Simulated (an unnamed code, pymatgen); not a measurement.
**An unknown phase: cell and symmetry from its lines**

The list is the powder pattern of one crystalline phase, taken with Cu Kα1 X-rays, λ = 1.54056 Å. It contains I, Na and H.

Simulated with pymatgen: kinematic powder X-ray diffraction, neutral independent atoms without anomalous dispersion, Lorentz-polarisation factor of an unpolarised beam without monochromator; isotropic B of 0.98 Å² (I), 1.26 Å² (Na) and 2.5 Å² (H). Listed are lines of intensity 0.1 or more between 2° and 40°.

2θ in degrees (relative intensity): 16.016 (7.1), 20.630 (65), 20.761 (100), 23.119 (28), 24.540 (56), 27.025 (62), 29.022 (45), 29.431 (78), 32.356 (76), 33.765 (3.0), 34.323 (46), 36.842 (15), 37.831 (12), 38.345 (2.9), 38.691 (6.6)

Find the lattice, the cell and the symmetry.

The lines index on monoclinic axes, where 1/d² = h²a*² + k²b*² + l²c*² + 2hl a*c* cos β*. Least squares over the listed lines gives a*² = 0.019030, b*² = 0.013680, c*² = 0.054036 and 2a*c* cos β* = 0.019069 Å⁻².

| 2θ (°) | 1/d² obs | hkl | 1/d² calc |
| --- | --- | --- | --- |
| 16.016 | 0.03271 | 110 | 0.03271 |
| 20.630 | 0.05404 | 001 | 0.05404 |
| 20.761 | 0.05472 | 020 | 0.05472 |
| 23.119 | 0.06768 | 1 1 -1 | 0.06768 |
| 24.540 | 0.07612 | 200 | 0.07612 |
| 27.025 | 0.09202 | 2 0 -1 | 0.09202 |
| 29.022 | 0.10581 | 111 | 0.10581 |
| 29.431 | 0.10875 | 021 | 0.10875 |
| 32.356 | 0.13084 | 220 | 0.13084 |
| 33.765 | 0.14214 | 130 | 0.14215 |
| 34.323 | 0.14674 | 2 2 -1 | 0.14674 |
| 36.842 | 0.16829 | 201 | 0.16829 |
| 37.831 | 0.17712 | 1 3 -1 | 0.17711 |
| 38.345 | 0.18178 | 3 1 -1 | 0.18178 |
| 38.691 | 0.18495 | 310 | 0.18495 |

Cell: a = 7.5924 Å, b = 8.5500 Å, c = 4.5056 Å, β = 107.30°; volume 279.3 Å³. Other choices of a and c in the same plane describe the same lattice.

All indices obey h+k=2n, so the lattice is C-centred (C). The space group sets no further condition on zones or rows. Absences alone leave C2, Cm and C2/m; intensities must choose among them.

The lines alone don't give the cell's content. In the model, 2 formula units of NaHI2 fill the cell, 34.9 Å³ a site, density 3.30 g/cm³.

The structure behind the pattern is NaHI2 in C2 (no. 5):

```
site  atom       x       y       z
  4c     I  0.7693  0.0720  0.0906
  2b    Na     1/2  0.2620     1/2
  2a     H     1/2  0.5949       0
```

A made-up structure: cell and coordinates come from a PBE relaxation of a made-up starting structure.

Wall times of the underlying runs (NaHI2), all on 4 threads of Arm Neoverse N1, shared host:

| program | run | level | atoms | k-mesh | cutoff | wall time |
| --- | --- | --- | --- | --- | --- | --- |
| pymatgen | X-ray powder pattern | – | – | – | – | 2.4 s |
| unnamed code | cell relaxation | PBE | 4 | 5×5×6 | 420 eV | 89 s |

[Logs are printed without paths, hosts, clocks, repeated set-up lines and the standing remarks that a program may print on its own settings, such as how far it seeks lower states.]

[A formula made up here can match a known compound.]
